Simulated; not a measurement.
# The 2H-CrTe2 monolayer between two gates

Wanted: Fermi level and gate voltage of the 2H-CrTe2 monolayer as it is charged.

Main program and level: unnamed code; plane-wave DFT, PBEsol-D3(BJ), built-in PAW, in the first sound run; inputs show where later runs differ.

### 1. Starting point

The cell holds 3 atoms: 2 Te and 1 Cr. Its edges and angles: a = 3.690 Å, b = 3.690 Å, c = 37.355 Å, α = 90.0°, β = 90.0°, γ = 120.0°. Vacuum lies along c.

### 2. Relaxation

The starting cell is a guess, so the in-plane lattice and the atoms are relaxed first, with the slab cut off from its images along the normal.

File input.yaml:

```yaml
crystal:
  lattice:
    - [3.69, 0.0, 0.0]
    - [-1.845, 3.19563374, 0.0]
    - [0.0, 0.0, 37.3553769996]
  atoms:
    - { symbol: Te, position: [0.3333333333, 0.6666666667, 0.4577654242] }
    - { symbol: Cr, position: [0.0, 0.0, 0.5] }
    - { symbol: Te, position: [0.3333333333, 0.6666666667, 0.5422345758] }
  periodic: [true, true, false]
kpoints:
  mp_grid: { grid: [12, 12, 1] }
hamiltonian:
  xc: pbesol
  dispersion: d3bj
scf:
  occupations: { method: fermi_dirac, width: 0.05 }
  convergence: { dr2_threshold: 1.0e-09 }
relax:
  f_tol: 0.004
  max_steps: 90
  cell: {}
output:
  write_potential: true
  write_density: true
  volumetric_format: npy
```

Command:

```
dft run input.yaml --threads 4 --pin off --max-ram 6144MiB --backend cpu --events-out ev --progress --plain --runs-dir out
```

Numbers of over 12 decimals in the logs are rounded to 6 here.

What it wrote:

```text
Warning: relax.cell: scf.convergence.dr2_threshold = 1e-9 eV is looser than the 1.73346332525e-10 eV advised for a relaxation that steers and ends on the stress (1e-10 eV for each atom of the cell: 3, times the square of relax.cell.stress_2d_tol = 0.05 N/m over 13.2 Å (the atoms' height at the walk's start and 5 Å past either face), 3.801e-2 GPa, over a crystal's default 0.05). What an SCF threshold leaves in a stress goes as its square root, and in the free energy as the threshold itself, and one threshold admits the most on a small cell: [figures from the program's tests cut] Set scf.convergence.dr2_threshold to 1.73346332525e-10 eV or tighter. [rest of the remark cut]
Engine: dft, aarch64-unknown-linux-gnu
Pseudopotentials: kind: paw
Pseudopotential: Te, paw, valence charge 16, recommended cutoff 420 eV (normal), Te.paw
Pseudopotential: Cr, paw, valence charge 14, recommended cutoff 420 eV (normal), Cr.paw
Functional definition: PBEsol
  exchange = pbesol_x
  correlation = pbesol_c
Crystal: 3 atoms, lattice volume = 440.490 Å³
Basis set: ecut = 420 eV, 8669 PW (Γ), exchange–correlation on 50×50×500 points (8 copies of the dense FFT grid, shifted against one another)
Bands: 28, of which v1, the nominal top of the filled ones, is band 23 counted from 1 (22 counted from 0)
Symmetry: 12 space group operations
Space group: P-6m2 (ITA 187), of the structure as read, at distance tolerance 7.6e-5 Å
k-points: 19 of 144 (time reversal used)
Non-local potential: Te, projectors of the file, l = 0: 2, l = 1: 2, l = 2: 2, l = 3: 2
Non-local potential: Cr, projectors of the file, l = 0: 3, l = 1: 2, l = 2: 3, l = 3: 1
PAW form: soft (Blöchl's): semilocal exchange-correlation on the pseudo side does not see the compensation charge
PAW frozen core: Te, regenerated for the run's functional, and the local potential with it (the file was generated under x = pbe(κ = 0.804, μ = 0.219515), c = pbe(β = 0.066725))
PAW frozen core: Cr, regenerated for the run's functional, and the local potential with it (the file was generated under x = pbe(κ = 0.804, μ = 0.219515), c = pbe(β = 0.066725))
PAW one-centre angular grid: Te, 590 points (default); XC on 64 Gauss nodes
PAW one-centre angular grid: Cr, 590 points (default); XC on 64 Gauss nodes
Initial density: superposition of atomic densities (neutral atoms: chi_scale 0, normalization atom), corrected by the library's trained network
Initial wavefunctions: pseudopotential atomic-orbital guess
Functional: x = pbesol(κ = 0.804, μ = 0.123457), c = pbesol(β = 0.046)
SCF iter   1: F=—  HF=-17152.998909 eV  |F-HF|=—  |Δ(HF+E_count)|=         —  Δρ=5.69e-3  dr2=1.92e-1  ethr=1.77e-3  ⟨swp⟩=17.1  Hψ=3807  notcnv=0
preconditioner: auto → LDOS  [metal: Δε(μ)=0.059 eV  Ē_g=6.396 eV  σ=0.050 eV  W_gap=0.29  n_scr=22 (ndim 8)  ℏωp=7.5 eV  f_vac=0.802  D(μ)=0.82/eV (n_scr^D=6)  β→1.0]
SCF iter   2: F=—  HF=-17153.327598 eV  |F-HF|=—  |Δ(HF+E_count)|=   3.29e-1  Δρ=3.19e-2  dr2=7.17e0  ethr=4.18e-4  ⟨swp⟩=4.2  Hψ=1521  notcnv=0  defer=3  recentre
SCF iter   3: F=—  HF=-17152.987975 eV  |F-HF|=—  |Δ(HF+E_count)|=   3.40e-1  Δρ=3.42e-3  dr2=6.97e-2  ethr=4.18e-4  ⟨swp⟩=4.0  Hψ=1318  notcnv=0  defer=3
SCF iter   4: F=—  HF=-17152.985326 eV  |F-HF|=—  |Δ(HF+E_count)|=   2.65e-3  Δρ=6.99e-4  dr2=3.04e-3  ethr=1.52e-4  ⟨swp⟩=3.0  Hψ=979  notcnv=0  defer=3
SCF iter   5: F=—  HF=-17152.984943 eV  |F-HF|=—  |Δ(HF+E_count)|=   3.83e-4  Δρ=1.77e-4  dr2=6.03e-4  ethr=6.61e-6  ⟨swp⟩=3.1  Hψ=851  notcnv=0  defer=3
SCF iter   6: F=—  HF=-17152.984867 eV  |F-HF|=—  |Δ(HF+E_count)|=   7.63e-5  Δρ=1.83e-4  dr2=2.17e-4  ethr=1.31e-6  ⟨swp⟩=3.2  Hψ=891  notcnv=0  defer=3
SCF iter   7: F=—  HF=-17152.984856 eV  |F-HF|=—  |Δ(HF+E_count)|=   1.03e-5  Δρ=6.34e-5  dr2=3.20e-5  ethr=4.72e-7  ⟨swp⟩=1.9  Hψ=681  notcnv=0  defer=3
SCF iter   8: F=—  HF=-17152.984901 eV  |F-HF|=—  |Δ(HF+E_count)|=   4.48e-5  Δρ=8.95e-6  dr2=4.53e-7  ethr=6.96e-8  ⟨swp⟩=2.2  Hψ=744  notcnv=0  defer=3
SCF iter   9: F=—  HF=-17152.984847 eV  |F-HF|=—  |Δ(HF+E_count)|=   5.41e-5  Δρ=3.47e-6  dr2=1.24e-7  ethr=9.85e-10  ⟨swp⟩=3.4  Hψ=1177  notcnv=0  defer=3
SCF iter  10: F=—  HF=-17152.984847 eV  |F-HF|=—  |Δ(HF+E_count)|=   1.33e-8  Δρ=4.52e-7  dr2=2.43e-9  ethr=2.69e-10  ⟨swp⟩=2.8  Hψ=796  notcnv=0  defer=3
SCF iter  11: F=-17152.984847 eV  HF=-17152.984847 eV  |F-HF|=3.86e-10  |Δ(HF+E_count)|=   2.18e-9  Δρ=2.34e-7  dr2=2.61e-10  ethr=2.17e-12  ⟨swp⟩=12.7  Hψ=3849  notcnv=0
SCF 1 converged in 11 iterations: F = -17152.984847 eV  dr2 = 2.61e-10
  greatest PAW one-centre occupation: 1.000 electrons in one spin orbital (limit 2), on the Cr atom at site 1 (counted from 0), in its partial waves of l = 0
relax step   1: F+E_penalty+E_count = -17152.98484719 eV  Δ(F+E_penalty+E_count) = +0.000e0 eV  max|allowed force component| = 4.868e-1 eV/Å  Δτ_max = 0.0000 Å  P = -6.802 N/m  Ω = 440.490 Å³  fix = [c, alpha, beta]  reactions: c -0.000 N/m  (11 SCF iters, accepted)
Crystal: 3 atoms, lattice volume = 398.656 Å³
Basis set: ecut = 420 eV, 7751 PW (Γ), exchange–correlation on 50×50×500 points (8 copies of the dense FFT grid, shifted against one another)
Initial density: handed on by an earlier stage of this run
Initial wavefunctions: those handed on with the density
iter 1 solved again at ethr=8.07e-4 eV; its pass at ethr=3.10e-3 eV (dr2=3.71e-1 eV) is discarded
SCF iter   1: F=—  HF=-17153.364039 eV  |F-HF|=—  |Δ(HF+E_count)|=         —  Δρ=8.95e-3  dr2=3.74e-1  ethr=8.07e-4  ⟨swp⟩=2.1  Hψ=4160  notcnv=0
preconditioner: auto → Resta (q_TF=auto, 1.904 Å⁻¹)  ε∞=2.5  [insulator: Δε(μ)=0.617 eV  Ē_g=6.441 eV  σ=0.050 eV  W_gap=1.00  n_scr=22 (ndim 8)  ℏωp=7.9 eV  f_vac=0.788  D(μ)=0.01/eV (n_scr^D=0)  ε∞_Penn≈2.5  vacuum switching on, ρ_ref=3.0e-3 e/Å³]
SCF iter   2: F=—  HF=-17153.648711 eV  |F-HF|=—  |Δ(HF+E_count)|=   2.85e-1  Δρ=2.96e-2  dr2=5.50e0  ethr=8.07e-4  ⟨swp⟩=3.6  Hψ=1233  notcnv=0  recentre
SCF iter   3: F=—  HF=-17153.332183 eV  |F-HF|=—  |Δ(HF+E_count)|=   3.17e-1  Δρ=5.92e-3  dr2=1.68e-1  ethr=8.07e-4  ⟨swp⟩=4.0  Hψ=1425  notcnv=0  defer=4
SCF iter   4: F=—  HF=-17153.314026 eV  |F-HF|=—  |Δ(HF+E_count)|=   1.82e-2  Δρ=1.69e-3  dr2=7.83e-3  ethr=3.65e-4  ⟨swp⟩=2.7  Hψ=783  notcnv=0  defer=4
SCF iter   5: F=—  HF=-17153.313854 eV  |F-HF|=—  |Δ(HF+E_count)|=   1.71e-4  Δρ=1.77e-3  dr2=1.57e-2  ethr=1.70e-5  ⟨swp⟩=3.5  Hψ=1236  notcnv=0  defer=4
SCF iter   6: F=—  HF=-17153.312393 eV  |F-HF|=—  |Δ(HF+E_count)|=   1.46e-3  Δρ=6.53e-5  dr2=4.97e-5  ethr=1.70e-5  ⟨swp⟩=2.8  Hψ=753  notcnv=0  defer=4
[...]
SCF iter   9: F=—  HF=-17153.338608 eV  |F-HF|=—  |Δ(HF+E_count)|=   1.29e-8  Δρ=7.45e-7  dr2=2.32e-9  ethr=1.81e-10  ⟨swp⟩=3.3  Hψ=907  notcnv=0  defer=2
SCF iter  10: F=-17153.338608 eV  HF=-17153.338608 eV  |F-HF|=3.46e-10  |Δ(HF+E_count)|=   2.37e-9  Δρ=2.21e-7  dr2=2.35e-10  ethr=2.17e-12  ⟨swp⟩=12.7  Hψ=3997  notcnv=0
WARN: dispersion: an atom stands within reach of a switch of its C6 between two reference coordination numbers of its element: through that C6 alone, e_disp changes by 0.025 eV or more while the distances to its neighbours run over a stretch of 0.05 Å that contains this geometry (sites counted from 0 in the run's list of atoms or, in a supercell that it derives, in that cell's: here a list of 3) — site 1 (Cr): coordination number 6.364 (about 6.14 to 6.59 with every neighbour 0.05 Å farther or nearer), switch near 6.223 between the references 10.619 (weight 1.00) and 1.827 (weight 0.00), e_disp changing by some 0.17 eV. [rest of the remark cut]
SCF 3 converged in 10 iterations: F = -17153.338608 eV  dr2 = 2.35e-10
relax step   3: F+E_penalty+E_count = -17153.33860776 eV  Δ(F+E_penalty+E_count) = -2.628e-2 eV  max|allowed force component| = 6.009e-1 eV/Å  Δτ_max = 0.0171 Å  P = -2.162 N/m  Ω = 375.426 Å³  energy of the carried Pulay correction = +2.583e-3 eV  fix = [c, alpha, beta]  reactions: c -0.000 N/m  (10 SCF iters, accepted)
[...]
relax step   4: F+E_penalty+E_count = -17153.37484682 eV  Δ(F+E_penalty+E_count) = -3.624e-2 eV  max|allowed force component| = 1.199e-1 eV/Å  Δτ_max = 0.0447 Å  P = +0.410 N/m  Ω = 366.781 Å³  energy of the carried Pulay correction = +2.958e-3 eV  fix = [c, alpha, beta]  reactions: c +0.000 N/m  (10 SCF iters, accepted)
[...]
relax step   5: F+E_penalty+E_count = -17153.37604601 eV  Δ(F+E_penalty+E_count) = -1.199e-3 eV  max|allowed force component| = 5.059e-4 eV/Å  Δτ_max = 0.0074 Å  P = +0.044 N/m  Ω = 367.711 Å³  energy of the carried Pulay correction = +2.917e-3 eV  fix = [c, alpha, beta]  reactions: c +0.000 N/m  (8 SCF iters, accepted)
Basis set: ecut = 420 eV, 7265 PW (Γ), exchange–correlation on 48×48×500 points (8 copies of the dense FFT grid, shifted against one another)
Initial wavefunctions: pseudopotential atomic-orbital guess (no wavefunctions were taken with the density)
iter 1 solved again at ethr=5.59e-7 eV; its pass at ethr=3.10e-3 eV (dr2=2.57e-4 eV) is discarded
SCF iter   1: F=—  HF=-17153.373728 eV  |F-HF|=—  |Δ(HF+E_count)|=         —  Δρ=7.11e-5  dr2=2.39e-6  ethr=5.59e-7  ⟨swp⟩=6.2  Hψ=6083  notcnv=0
preconditioner: auto → Resta (q_TF=auto, 1.929 Å⁻¹)  ε∞=2.4  [insulator: Δε(μ)=0.637 eV  Ē_g=6.854 eV  σ=0.050 eV  W_gap=1.00  n_scr=22 (ndim 8)  ℏωp=8.2 eV  f_vac=0.792  D(μ)=0.00/eV (n_scr^D=0)  ε∞_Penn≈2.4  vacuum switching on, ρ_ref=3.4e-3 e/Å³]
SCF iter   2: F=—  HF=-17153.373662 eV  |F-HF|=—  |Δ(HF+E_count)|=   6.66e-5  Δρ=4.78e-5  dr2=4.85e-6  ethr=5.19e-9  ⟨swp⟩=3.7  Hψ=1215  notcnv=0
SCF iter   3: F=—  HF=-17153.373668 eV  |F-HF|=—  |Δ(HF+E_count)|=   6.75e-6  Δρ=1.18e-4  dr2=8.41e-5  ethr=5.19e-9  ⟨swp⟩=3.4  Hψ=1144  notcnv=0  recentre
SCF iter   4: F=—  HF=-17153.373662 eV  |F-HF|=—  |Δ(HF+E_count)|=   6.00e-6  Δρ=1.07e-5  dr2=2.55e-7  ethr=5.19e-9  ⟨swp⟩=3.0  Hψ=1173  notcnv=0
SCF iter   5: F=—  HF=-17153.373662 eV  |F-HF|=—  |Δ(HF+E_count)|=   2.82e-8  Δρ=1.55e-6  dr2=3.07e-9  ethr=5.53e-10  ⟨swp⟩=2.8  Hψ=762  notcnv=0
SCF iter   6: F=—  HF=-17153.373662 eV  |F-HF|=—  |Δ(HF+E_count)|=  1.96e-10  Δρ=5.13e-7  dr2=1.03e-9  ethr=2.17e-12  ⟨swp⟩=17.3  Hψ=4852  notcnv=0
SCF iter   7: F=-17153.373662 eV  HF=-17153.373662 eV  |F-HF|=1.31e-10  |Δ(HF+E_count)|=  1.82e-11  Δρ=2.12e-7  dr2=1.99e-10  ethr=2.17e-12  ⟨swp⟩=8.5  Hψ=2593  notcnv=0
SCF 6 converged in 7 iterations: F = -17153.373662 eV  dr2 = 1.99e-10
relax step   6: F+E_penalty+E_count = -17153.37366229 eV  Δ(F+E_penalty+E_count) = +2.384e-3 eV  max|allowed force component| = 1.146e-3 eV/Å  Δτ_max = 0.0000 Å  P = +0.036 N/m  Ω = 367.711 Å³  fix = [c, alpha, beta]  reactions: c +0.000 N/m  stress off target by 3.58e-2 N/m on what of the cell is left free  SCF on the basis re-selected at this cell (its energy is not comparable with the rows above)  (7 SCF iters)
basis re-selected at this cell: Δ(F+E_penalty+E_count) = +2.384e-3 eV, ΔP = -0.008 N/m vs the last step (what re-selecting the basis moved, of the pressure what is left beyond the Pulay correction that the steps carried, after the strain that the cell walked since its last selection, with what the two solves' SCF thresholds leave and, on support functions, any second-order correction that the steps lacked; it is no measure of the basis error at this ecutwfc). The dense FFT grid was sized anew with the basis: this SCF ran on 24×24×250 points, the steps before it on 25×25×250, so part of this shift can come from that change (see relax.cell in the input reference). [rest of the remark cut]
WARN: The output density's exchange-correlation potential varies sharply where the density is thin. Do not read a vacuum level from v_tot or v_xc, or from such a field of the output density. On a cell that repeats whose density bears no net charge and no dipole along the vacuum's axis use v_es (v_loc + v_h of the components); under efield.dipole_correction with no amplitude use v_es + v_field, which holds any externa [...]
SCF converged after 7 iterations
Free energy (F): -17153.373662 eV
Harris-Foulkes:  -17153.373662 eV  (|F-HF|=1.31e-10)
Internal energy: -17153.373575 eV  (E = F + TS)
E sigma→0 (E₀):  -17153.373619 eV
Entropy (-TS):   -0.000087 eV (-0.029 meV/atom)
Fermi energy:    -4.486417 eV
--- Per-component energies (eV) ---
  E_band       = -1429.773742
  E_kinetic    = 710.619853
  E_local      = -151505.438013  (includes V_loc(G=0)·N_el)
  E_nonlocal   = -533.475452
  E_hartree    = 75644.744767
  E_xc         = -387.342475
  E_vxc        = -388.517053  (∫ρ·V_xc dr)
  E_paw        = -10338.585485  (= ΣΔE_a)
  E_vpaw       = -1002.450767  (= ΣTr[D̂ρ^β])
  E_aug_tail   = -0.000024  (compensation charges beyond the density's cutoff)
  E_ewald      = 69256.130000
  E_disp       = -0.936377  (pairwise vdW)
  E_core_change = 0.909630  (= ΣΔE_core)
  E_smearing   = -0.000087  (= −TS)
  E_closure    = 0.000000  (closes the sum)
  Σ components = -17153.373662   (vs F -17153.373662, Δ=0.00e0)
--- Forces (eV/Å), atoms counted from 1 ---
  atom   1  Te     0.00000000    -0.00000000    -0.00114577
  atom   2  Cr     0.00000000     0.00000000     0.00000000
  atom   3  Te     0.00000000    -0.00000000     0.00114577
  max |Σ_I F_I| component: 1.60e-16 eV/Å
--- 2D stress c σ (N/m, compression-positive) ---
        0.035799       0.000000      -0.000000
        0.000000       0.035799      -0.000000
       -0.000000      -0.000000       0.000000
  P = ½ c Tr σ = 0.0358 N/m
--- Band table (eV; the first three rows and the last of 19) ---
  k-point 0: bands = [... 19 lower, -6.0064, -5.4238, -5.4238, -5.2606, -1.2607, -1.2607, -1.2334, -1.2334, ... 1 higher]
  k-point 1: bands = [... 19 lower, -5.9558, -5.5195, -5.4576, -5.2579, -1.9323, -1.8698, -1.5141, -1.2994, ... 1 higher]
  k-point 2: bands = [... 19 lower, -5.8124, -5.7704, -5.7019, -5.2921, -3.0333, -2.8082, -2.1441, -1.3937, ... 1 higher]
  k-point 18: bands = [... 19 lower, -8.4429, -7.7304, -6.2009, -4.8063, -4.1687, -3.5975, -3.1557, -1.4988, ... 1 higher]
  the weakly bound empty levels are not read free of the cell's end (no_gap_told)
--- Relaxed structure (5 steps of the walk, 5 accepted, 1 SCFs on fresh bases) ---
  F+E_penalty+E_count = -17153.37366229 eV   max|allowed force component| = 1.146e-3 eV/Å   (the final SCF, on the basis selected at the relaxed cell)
  cell:  # Å, volume = 367.7106 Å³
    - [3.371407, -1.7685460974493147e-17, 0]
    - [-1.685704, 2.919724, 0]
    - [0, 0, 37.3553769996]
  atoms:
    - { symbol: Te, position: [0.333333, 0.666667, 0.454322] }
    - { symbol: Cr, position: [0, -2.8783559898885975e-17, 0.500000] }
    - { symbol: Te, position: [0.333333, 0.666667, 0.545678] }
```

The job ended after 35 s (4 threads of Arm Neoverse V2, shared host; peak memory 0.76 GiB; 2.2 min of CPU time).

Relaxation path:

| step | energy less that of the first step (eV) | largest force component (eV/Å) | volume (Å³) |
| --- | --- | --- | --- |
| 1 | 0.0000 | 0.4868 | 440.49 |
| 2 | -0.3275 | 1.1170 | 398.66 |
| 3 | -0.3538 | 0.6009 | 375.43 |
| 4 | -0.3900 | 0.1199 | 366.78 |
| 5 | -0.3912 | 0.0005 | 367.71 |
| 6* | -0.3888 | 0.0011 | 367.71 |

Relaxation steps marked * repeat the geometry before them on a plane-wave basis chosen anew for their cell, so energy and pressure can jump there.

The run keeps the 12 symmetry operations that it works with, so distortions that break them were not tested.

| cell as run | before | after | change |
| --- | --- | --- | --- |
| a (Å) | 3.690 | 3.371 | -8.6 % |
| b (Å) | 3.690 | 3.371 | -8.6 % |

The atoms that moved most (Å, along periodic axes as changes of fractional coordinates times the final cell, across vacuum about the mean position):

| atom | dx | dy | dz | length |
| --- | --- | --- | --- | --- |
| Te1 | 0.000 | 0.000 | -0.129 | 0.129 |
| Te3 | 0.000 | 0.000 | 0.129 | 0.129 |

Final coordinates:

```xyz
3
Lattice="3.3714 0.0000 0.0000 -1.6857 2.9197 0.0000 0.0000 0.0000 37.3554" Properties=species:S:1:pos:R:3
Te    0.0000    1.9465   16.9714
Cr    0.0000    0.0000   18.6777
Te    0.0000    1.9465   20.3840
```

The lattice constant a goes from 3.690 to 3.371 Å.

(Continued in part 2 of 4.)

[Logs are printed without paths, hosts, clocks, repeated set-up lines and the standing remarks that a program may print on its own settings, such as how far it seeks lower states.]

[Hosts, paths, dates, database ids (printed as entryN), source tags and the programs' standing remarks are cut or masked in the printed files.]

[Maps of the electrostatic potential energy from the program leave out the sawtooth potential of an applied field or a dipole correction, so their vacuum need not be flat; planar profiles and work functions include it.]
